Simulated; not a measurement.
# The stack of 2H-MoTe2 under 1T-HgBrI, upper layer turned by 180° between two gates

Wanted: Fermi level and gate voltage of the stack of 2H-MoTe2 under 1T-HgBrI, upper layer turned by 180° as it is charged.

Calculated with an electronic-structure code; plane-wave DFT, LDA, built-in PAW.

### Step 1. The starting structure

The cell holds 6 atoms: 2 Te, 1 Mo, 1 I, 1 Hg and 1 Br. Cell: a = 3.563 Å, b = 3.563 Å, c = 51.221 Å, α = 90.0°, β = 90.0°, γ = 120.0°. Regions: layer 1: 2H-MoTe2, 3 atoms (2 Te and 1 Mo); layer 2: 1T-HgBrI, 3 atoms (1 I, 1 Hg and 1 Br). Vacuum lies along c.

### Step 2. Relaxation

The starting cell is a guess, so the in-plane lattice and the atoms are relaxed first, with the slab cut off from its images along the normal.

The input, input.yaml:

```yaml
crystal:
  lattice:
    - [3.562957, 0.0, 0.0]
    - [-1.7814785, 3.0856112746, 0.0]
    - [0.0, 0.0, 51.2208934]
  atoms:
    - { symbol: Te, position: [0.3333333333, 0.6666666667, 0.4012034667] }
    - { symbol: Mo, position: [0.0, 0.0, 0.4380449037] }
    - { symbol: Te, position: [0.3333333333, 0.6666666667, 0.4748863406] }
    - { symbol: I, position: [0.6666666667, 0.3333333333, 0.5393131747] }
    - { symbol: Hg, position: [0.3333333333, 0.6666666667, 0.5721825744] }
    - { symbol: Br, position: [0.0, 0.0, 0.5987965333] }
  periodic: [true, true, false]
kpoints:
  mp_grid: { grid: [12, 12, 1] }
hamiltonian:
  xc: lda
scf:
  occupations: { method: fermi_dirac, width: 0.05 }
  convergence: { dr2_threshold: 1.0e-09 }
relax:
  f_tol: 0.004
  max_steps: 90
  cell: {}
output:
  write_potential: true
  write_density: true
  volumetric_format: npy
```

Launch:

```console
$ dft run input.yaml --threads 4 --pin off --max-ram 12288MiB --backend cpu --events-out ev --progress --plain --runs-dir out
```

Numbers of over 12 decimals in the logs are rounded to 6 here.

The program printed:

```text
Warning: relax.cell: scf.convergence.dr2_threshold = 1e-9 eV is looser than the 1.4820290958e-10 eV advised for a relaxation that steers and ends on the stress (1e-10 eV for each atom of the cell: 6, times the square of relax.cell.stress_2d_tol = 0.05 N/m over 20.1 Å (the atoms' height at the walk's start and 5 Å past either face), 2.485e-2 GPa, over a crystal's default 0.05). What an SCF threshold leaves in a stress goes as its square root, and in the free energy as the threshold itself, and one threshold admits the most on a small cell: [figures from the program's tests cut] Set scf.convergence.dr2_threshold to 1.4820290958e-10 eV or tighter. [rest of the remark cut]
Engine: dft, x86_64-unknown-linux-gnu
Pseudopotentials: kind: paw
Pseudopotential: Te, paw, valence charge 16, recommended cutoff 420 eV (normal), Te.paw
Pseudopotential: Mo, paw, valence charge 14, recommended cutoff 420 eV (normal), Mo.paw
Pseudopotential: I, paw, valence charge 17, recommended cutoff 420 eV (normal), I.paw
Pseudopotential: Hg, paw, valence charge 20, recommended cutoff 420 eV (normal), Hg.paw
Pseudopotential: Br, paw, valence charge 7, recommended cutoff 420 eV (normal), Br.paw
Functional definition: SPW92
  exchange = slater_x
  correlation = pw_c
Crystal: 6 atoms, lattice volume = 563.117 Å³
Basis set: ecut = 420 eV, 10857 PW (Γ)
Bands: 54, of which v1, the nominal top of the filled ones, is band 45 counted from 1 (44 counted from 0)
Symmetry: 6 space group operations
Space group: P3m1 (ITA 156), of the structure as read, at distance tolerance 8.3e-5 Å
k-points: 19 of 144 (time reversal used)
Non-local potential: Te, projectors of the file, l = 0: 2, l = 1: 2, l = 2: 2, l = 3: 2
Non-local potential: Mo, projectors of the file, l = 0: 3, l = 1: 2, l = 2: 2, l = 3: 1
Non-local potential: I, projectors of the file, l = 0: 2, l = 1: 2, l = 2: 2, l = 3: 2
Non-local potential: Hg, projectors of the file, l = 0: 3, l = 1: 2, l = 2: 2, l = 3: 1
Non-local potential: Br, projectors of the file, l = 0: 2, l = 1: 2, l = 2: 2
PAW form: soft (Blöchl's): semilocal exchange-correlation on the pseudo side does not see the compensation charge
PAW frozen core: Te, regenerated for the run's functional, and the local potential with it (the file was generated under x = pbe(κ = 0.804, μ = 0.219515), c = pbe(β = 0.066725))
PAW frozen core: Mo, regenerated for the run's functional, and the local potential with it (the file was generated under x = pbe(κ = 0.804, μ = 0.219515), c = pbe(β = 0.066725))
PAW frozen core: I, regenerated for the run's functional, and the local potential with it (the file was generated under x = pbe(κ = 0.804, μ = 0.219515), c = pbe(β = 0.066725))
PAW frozen core: Hg, regenerated for the run's functional, and the local potential with it (the file was generated under x = pbe(κ = 0.804, μ = 0.219515), c = pbe(β = 0.066725))
PAW frozen core: Br, regenerated for the run's functional, and the local potential with it (the file was generated under x = pbe(κ = 0.804, μ = 0.219515), c = pbe(β = 0.066725))
PAW one-centre angular grid: Te, 590 points (default); XC on 64 Gauss nodes
PAW one-centre angular grid: Mo, 590 points (default); XC on 64 Gauss nodes
PAW one-centre angular grid: I, 590 points (default); XC on 64 Gauss nodes
PAW one-centre angular grid: Hg, 590 points (default); XC on 64 Gauss nodes
PAW one-centre angular grid: Br, 110 points (default); XC on 64 Gauss nodes
Initial density: superposition of atomic densities (neutral atoms: chi_scale 0, normalization atom), corrected by the library's trained network
Initial wavefunctions: pseudopotential atomic-orbital guess
Functional: x = slater, c = lda
SCF iter   1: F=—  HF=-42068.477158 eV  |F-HF|=—  |Δ(HF+E_count)|=         —  Δρ=3.45e-3  dr2=1.14e-1  ethr=1.77e-3  ⟨swp⟩=21.1  Hψ=7730  notcnv=0  defer=10
preconditioner: auto → Resta (q_TF=auto, 2.010 Å⁻¹)  ε∞=2.2  [insulator: Δε(μ)=0.867 eV  Ē_g=9.564 eV  σ=0.050 eV  W_gap=1.00  n_scr=32 (ndim 8)  ℏωp=10.4 eV  f_vac=0.729  D(μ)=0.00/eV (n_scr^D=0)  ε∞_Penn≈2.2  vacuum switching on, ρ_ref=6.6e-3 e/Å³]
SCF iter   2: F=—  HF=-42068.504151 eV  |F-HF|=—  |Δ(HF+E_count)|=   2.70e-2  Δρ=2.60e-3  dr2=4.69e-1  ethr=1.27e-4  ⟨swp⟩=4.5  Hψ=2629  notcnv=0  defer=35
SCF iter   3: F=—  HF=-42068.475917 eV  |F-HF|=—  |Δ(HF+E_count)|=   2.82e-2  Δρ=1.51e-3  dr2=6.39e-2  ethr=1.27e-4  ⟨swp⟩=4.9  Hψ=1770  notcnv=0  defer=40
SCF iter   4: F=—  HF=-42068.472695 eV  |F-HF|=—  |Δ(HF+E_count)|=   3.22e-3  Δρ=9.31e-4  dr2=1.51e-2  ethr=7.10e-5  ⟨swp⟩=2.7  Hψ=1711  notcnv=0  defer=43
SCF iter   5: F=—  HF=-42068.471212 eV  |F-HF|=—  |Δ(HF+E_count)|=   1.48e-3  Δρ=2.78e-4  dr2=1.04e-3  ethr=1.68e-5  ⟨swp⟩=3.0  Hψ=1471  notcnv=0  defer=43
SCF iter   6: F=—  HF=-42068.471120 eV  |F-HF|=—  |Δ(HF+E_count)|=   9.25e-5  Δρ=1.48e-4  dr2=1.54e-4  ethr=1.15e-6  ⟨swp⟩=3.2  Hψ=1618  notcnv=0  defer=43
SCF iter   7: F=—  HF=-42068.471106 eV  |F-HF|=—  |Δ(HF+E_count)|=   1.43e-5  Δρ=6.90e-5  dr2=1.61e-5  ethr=1.71e-7  ⟨swp⟩=4.0  Hψ=2225  notcnv=0  defer=43
SCF iter   8: F=—  HF=-42068.471110 eV  |F-HF|=—  |Δ(HF+E_count)|=   4.15e-6  Δρ=2.54e-5  dr2=2.57e-6  ethr=1.79e-8  ⟨swp⟩=2.4  Hψ=1753  notcnv=0  defer=43
SCF iter   9: F=—  HF=-42068.471184 eV  |F-HF|=—  |Δ(HF+E_count)|=   7.39e-5  Δρ=6.18e-6  dr2=2.50e-7  ethr=2.86e-9  ⟨swp⟩=2.9  Hψ=1567  notcnv=0  defer=44
SCF iter  10: F=—  HF=-42068.471184 eV  |F-HF|=—  |Δ(HF+E_count)|=   1.42e-7  Δρ=1.43e-6  dr2=1.38e-8  ethr=2.78e-10  ⟨swp⟩=3.6  Hψ=2037  notcnv=0  defer=44
SCF iter  11: F=—  HF=-42068.471184 eV  |F-HF|=—  |Δ(HF+E_count)|=   1.93e-8  Δρ=4.37e-7  dr2=6.27e-9  ethr=1.53e-11  ⟨swp⟩=3.1  Hψ=1759  notcnv=0  defer=45
SCF iter  12: F=—  HF=-42068.471184 eV  |F-HF|=—  |Δ(HF+E_count)|=   2.34e-9  Δρ=4.57e-7  dr2=2.33e-8  ethr=6.97e-12  ⟨swp⟩=2.9  Hψ=1446  notcnv=0  defer=45  recentre
SCF iter  13: F=—  HF=-42068.471184 eV  |F-HF|=—  |Δ(HF+E_count)|=   1.69e-9  Δρ=2.13e-7  dr2=1.67e-9  ethr=6.97e-12  ⟨swp⟩=2.7  Hψ=1298  notcnv=0  defer=45
SCF iter  14: F=-42068.471184 eV  HF=-42068.471184 eV  |F-HF|=1.82e-10  |Δ(HF+E_count)|=  4.37e-11  Δρ=6.15e-8  dr2=9.82e-11  ethr=1.11e-12  ⟨swp⟩=11.7  Hψ=7037  notcnv=0
SCF 1 converged in 14 iterations: F = -42068.471184 eV  dr2 = 9.82e-11
  greatest PAW one-centre occupation: 1.000 electrons in one spin orbital (limit 2), on the I atom at site 3 (counted from 0), in its partial waves of l = 2
[...]
relax step   4: F+E_penalty+E_count = -42070.35758360 eV  Δ(F+E_penalty+E_count) = -6.474e-2 eV  max|allowed force component| = 8.812e-2 eV/Å  Δτ_max = 0.1222 Å  P = +0.411 N/m  Ω = 602.378 Å³  energy of the carried Pulay correction = -2.585e-3 eV  fix = [c, alpha, beta]  reactions: c +0.000 N/m  (13 SCF iters, accepted)
[...]
relax step   5: F+E_penalty+E_count = -42070.35881190 eV  Δ(F+E_penalty+E_count) = -1.228e-3 eV  max|allowed force component| = 4.811e-2 eV/Å  Δτ_max = 0.0088 Å  P = +0.169 N/m  Ω = 603.237 Å³  energy of the carried Pulay correction = -2.639e-3 eV  fix = [c, alpha, beta]  reactions: c +0.000 N/m  (10 SCF iters, accepted)
[...]
relax step   6: F+E_penalty+E_count = -42070.35927443 eV  Δ(F+E_penalty+E_count) = -4.625e-4 eV  max|allowed force component| = 1.567e-2 eV/Å  Δτ_max = 0.0124 Å  P = +0.038 N/m  Ω = 603.786 Å³  energy of the carried Pulay correction = -2.674e-3 eV  fix = [c, alpha, beta]  reactions: c +0.000 N/m  (10 SCF iters, accepted)
[...]
relax step   7: F+E_penalty+E_count = -42070.35939690 eV  Δ(F+E_penalty+E_count) = -1.225e-4 eV  max|allowed force component| = 1.461e-3 eV/Å  Δτ_max = 0.0101 Å  P = -0.013 N/m  Ω = 603.962 Å³  energy of the carried Pulay correction = -2.685e-3 eV  fix = [c, alpha, beta]  reactions: c -0.000 N/m  (10 SCF iters, accepted)
Initial wavefunctions: pseudopotential atomic-orbital guess (no wavefunctions were taken with the density)
iter 1 solved again at ethr=5.77e-7 eV; its pass at ethr=3.10e-3 eV (dr2=5.20e-4 eV) is discarded
SCF iter   1: F=—  HF=-42070.356866 eV  |F-HF|=—  |Δ(HF+E_count)|=         —  Δρ=3.19e-4  dr2=1.51e-5  ethr=5.77e-7  ⟨swp⟩=5.6  Hψ=11455  notcnv=0
preconditioner: auto → Resta (q_TF=auto, 1.987 Å⁻¹)  ε∞=2.3  [insulator: Δε(μ)=0.390 eV  Ē_g=8.909 eV  σ=0.050 eV  W_gap=0.96  n_scr=62 (ndim 8)  ℏωp=10.0 eV  f_vac=0.724  D(μ)=0.04/eV (n_scr^D=0)  ε∞_Penn≈2.3  vacuum switching on, ρ_ref=5.8e-3 e/Å³]
SCF iter   2: F=—  HF=-42070.359774 eV  |F-HF|=—  |Δ(HF+E_count)|=   2.91e-3  Δρ=1.60e-4  dr2=4.14e-6  ethr=1.68e-8  ⟨swp⟩=3.4  Hψ=2364  notcnv=0
SCF iter   3: F=—  HF=-42070.361606 eV  |F-HF|=—  |Δ(HF+E_count)|=   1.83e-3  Δρ=2.71e-5  dr2=1.20e-5  ethr=4.60e-9  ⟨swp⟩=4.1  Hψ=2121  notcnv=0  recentre
SCF iter   4: F=—  HF=-42070.361648 eV  |F-HF|=—  |Δ(HF+E_count)|=   4.23e-5  Δρ=1.12e-5  dr2=2.26e-7  ethr=4.60e-9  ⟨swp⟩=2.7  Hψ=1442  notcnv=0
SCF iter   5: F=—  HF=-42070.361698 eV  |F-HF|=—  |Δ(HF+E_count)|=   4.96e-5  Δρ=1.43e-6  dr2=2.37e-8  ethr=2.51e-10  ⟨swp⟩=3.6  Hψ=1719  notcnv=0
SCF iter   6: F=—  HF=-42070.361699 eV  |F-HF|=—  |Δ(HF+E_count)|=   1.12e-6  Δρ=8.55e-7  dr2=2.71e-8  ethr=2.63e-11  ⟨swp⟩=3.3  Hψ=1626  notcnv=0  defer=1
SCF iter   7: F=—  HF=-42070.361699 eV  |F-HF|=—  |Δ(HF+E_count)|=   4.99e-9  Δρ=2.97e-7  dr2=4.65e-9  ethr=2.63e-11  ⟨swp⟩=2.6  Hψ=1182  notcnv=0  defer=1
SCF iter   8: F=—  HF=-42070.361699 eV  |F-HF|=—  |Δ(HF+E_count)|=   2.27e-9  Δρ=1.73e-7  dr2=1.54e-9  ethr=5.17e-12  ⟨swp⟩=2.6  Hψ=1412  notcnv=0  defer=1
SCF iter   9: F=-42070.361699 eV  HF=-42070.361699 eV  |F-HF|=2.73e-9  |Δ(HF+E_count)|=   5.54e-9  Δρ=9.49e-8  dr2=1.50e-10  ethr=1.11e-12  ⟨swp⟩=19.2  Hψ=7826  notcnv=0
SCF 8 converged in 9 iterations: F = -42070.361699 eV  dr2 = 1.50e-10
relax step   8: F+E_penalty+E_count = -42070.36169866 eV  Δ(F+E_penalty+E_count) = -2.302e-3 eV  max|allowed force component| = 1.319e-3 eV/Å  Δτ_max = 0.0000 Å  P = -0.025 N/m  Ω = 603.962 Å³  fix = [c, alpha, beta]  reactions: c -0.000 N/m  stress off target by 2.55e-2 N/m on what of the cell is left free  SCF on the basis re-selected at this cell (its energy is not comparable with the rows above)  (9 SCF iters)
basis re-selected at this cell: Δ(F+E_penalty+E_count) = -2.302e-3 eV, ΔP = -0.013 N/m vs the last step (what re-selecting the basis moved, of the pressure what is left beyond the Pulay correction that the steps carried, after the strain that the cell walked since its last selection, with what the two solves' SCF thresholds leave and, on support functions, any second-order correction that the steps lacked; it is no measure of the basis error at this ecutwfc). The dense FFT grid was sized anew with the basis: this SCF ran on 25×25×360 points, the steps before it on 24×24×360, so part of this shift can come from that change (see relax.cell in the input reference). [rest of the remark cut]
WARN: The output density's exchange-correlation potential varies sharply where the density is thin. Do not read a vacuum level from v_tot or v_xc, or from such a field of the output density. On a cell that repeats whose density bears no net charge and no dipole along the vacuum's axis use v_es (v_loc + v_h of the components); under efield.dipole_correction with no amplitude use v_es + v_field, which holds any externa [...]
SCF converged after 9 iterations
Free energy (F): -42070.361699 eV
Harris-Foulkes:  -42070.361699 eV  (|F-HF|=2.73e-9)
Internal energy: -42070.361107 eV  (E = F + TS)
E sigma→0 (E₀):  -42070.361403 eV
Entropy (-TS):   -0.000592 eV (-0.099 meV/atom)
Fermi energy:    -5.111077 eV
--- Per-component energies (eV) ---
  E_band       = -2840.948711
  E_kinetic    = 1735.539881
  E_local      = -550541.063344  (includes V_loc(G=0)·N_el)
  E_nonlocal   = -392.393153
  E_hartree    = 274541.152336
  E_xc         = -1037.743890
  E_vxc        = -934.126235  (∫ρ·V_xc dr)
  E_paw        = -28585.770022  (= ΣΔE_a)
  E_vpaw       = -1791.215069  (= ΣTr[D̂ρ^β])
  E_aug_tail   = 0.000601  (compensation charges beyond the density's cutoff)
  E_ewald      = 262206.522526
  E_core_change = 3.393958  (= ΣΔE_core)
  E_smearing   = -0.000592  (= −TS)
  E_closure    = -0.000000  (closes the sum)
  Σ components = -42070.361699   (vs F -42070.361699, Δ=0.00e0)
--- Forces (eV/Å), atoms counted from 1 ---
  atom   1  Te     0.00000000    -0.00000000    -0.00087630
  atom   2  Mo     0.00000000     0.00000000    -0.00043269
  atom   3  Te    -0.00000000    -0.00000000    -0.00049368
  atom   4  I      0.00000000     0.00000000     0.00103168
  atom   5  Hg     0.00000000    -0.00000000     0.00064139
  atom   6  Br     0.00000000     0.00000000     0.00155701
  max |Σ_I F_I| component: 1.43e-3 eV/Å
--- 2D stress c σ (N/m, compression-positive) ---
       -0.025468       0.000000       0.000000
       -0.000000      -0.025468      -0.000000
        0.000000      -0.000000      -0.000000
  P = ½ c Tr σ = -0.0255 N/m
--- Band table (eV; the first three rows and the last of 19) ---
  k-point 0: bands = [... 41 lower, -6.4286, -5.4754, -5.3069, -5.3069, -3.8409, -2.7571, -2.7571, -2.4197, ... 5 higher]
  k-point 1: bands = [... 41 lower, -6.1983, -5.7641, -5.4200, -5.3991, -3.7335, -3.0397, -2.7736, -2.6604, ... 5 higher]
  k-point 2: bands = [... 41 lower, -6.8507, -5.8939, -5.6204, -5.6183, -3.7814, -3.4567, -3.0438, -3.0293, ... 5 higher]
  k-point 18: bands = [... 41 lower, -7.4703, -7.0251, -6.9131, -5.5675, -4.8216, -4.3791, -3.2293, -3.1900, ... 5 higher]
  the weakly bound empty levels are not read free of the cell's end (no_gap_told)
--- Relaxed structure (7 steps of the walk, 7 accepted, 1 SCFs on fresh bases) ---
  F+E_penalty+E_count = -42070.36169866 eV   max|allowed force component| = 1.319e-3 eV/Å   (the final SCF, on the basis selected at the relaxed cell)
  cell:  # Å, volume = 603.9617 Å³
    - [3.689910, 0, 0]
    - [-1.844955, 3.195556, 0]
    - [0, 0, 51.2208934]
  atoms:
    - { symbol: Te, position: [0.333333, 0.666667, 0.403419] }
    - { symbol: Mo, position: [-1.437444067867567e-17, -2.1587669922548903e-17, 0.436939] }
    - { symbol: Te, position: [0.333333, 0.666667, 0.470407] }
    - { symbol: I, position: [0.666667, 0.333333, 0.534177] }
    - { symbol: Hg, position: [0.333333, 0.666667, 0.572745] }
    - { symbol: Br, position: [2.303717149806936e-18, -2.1587669922548882e-17, 0.606740] }
```

Run time: 2.2 min. Hardware: 4 threads of Intel Xeon Platinum 8124M at 3.00GHz (Skylake/Cascade Lake), shared host; peak memory 1.4 GiB; 8.4 min of CPU time.

This run has no spin polarisation, although Mo can carry a moment.

Relaxation path:

| step | energy less that of the first step (eV) | largest force component (eV/Å) | volume (Å³) |
| --- | --- | --- | --- |
| 1 | 0.0000 | 4.6364 | 563.12 |
| 2 | -1.4488 | 2.0132 | 572.95 |
| 3 | -1.8217 | 0.7543 | 598.86 |
| 4 | -1.8864 | 0.0881 | 602.38 |
| 5 | -1.8876 | 0.0481 | 603.24 |
| 6 | -1.8881 | 0.0157 | 603.79 |
| 7 | -1.8882 | 0.0015 | 603.96 |
| 8* | -1.8905 | 0.0013 | 603.96 |

Relaxation steps marked * repeat the geometry before them on a plane-wave basis chosen anew for their cell, so energy and pressure can jump there.

Forces are held to the 6 operations that the run works with; a distortion that breaks them can't arise in this run.

| cell as run | before | after | change |
| --- | --- | --- | --- |
| a (Å) | 3.563 | 3.690 | +3.6 % |
| b (Å) | 3.563 | 3.690 | +3.6 % |

The atoms that moved most (Å, along periodic axes as changes of fractional coordinates times the final cell, across vacuum about the mean position):

| atom | dx | dy | dz | length |
| --- | --- | --- | --- | --- |
| Br6 | 0.000 | 0.000 | 0.407 | 0.407 |
| I4 | 0.000 | 0.000 | -0.263 | 0.263 |
| Te3 | 0.000 | 0.000 | -0.229 | 0.229 |
| Te1 | 0.000 | 0.000 | 0.113 | 0.113 |
| Mo2 | 0.000 | 0.000 | -0.057 | 0.057 |
| Hg5 | 0.000 | 0.000 | 0.029 | 0.029 |

Final coordinates:

```xyz
6
Lattice="3.6899 0.0000 0.0000 -1.8450 3.1956 0.0000 0.0000 0.0000 51.2209" Properties=species:S:1:pos:R:3
Te    0.0000    2.1304   20.6635
Mo    0.0000    0.0000   22.3804
Te    0.0000    2.1304   24.0947
I     1.8450    1.0652   27.3610
Hg    0.0000    2.1304   29.3365
Br    0.0000    0.0000   31.0778
```

Numbers from this step:

| Quantity | Value |
| --- | --- |
| energy at zero smearing | -42070.3614 eV |

The lattice constant a goes from 3.563 to 3.690 Å.

(Continued in part 2 of 4.)

[Logs are printed without paths, hosts, clocks, repeated set-up lines and the standing remarks that a program may print on its own settings, such as how far it seeks lower states.]

[Hosts, paths, dates, database ids (printed as entryN), source tags and the programs' standing remarks are cut or masked in the printed files.]

[Maps of the electrostatic potential energy from the program leave out the sawtooth potential of an applied field or a dipole correction, so their vacuum need not be flat; planar profiles and work functions include it.]
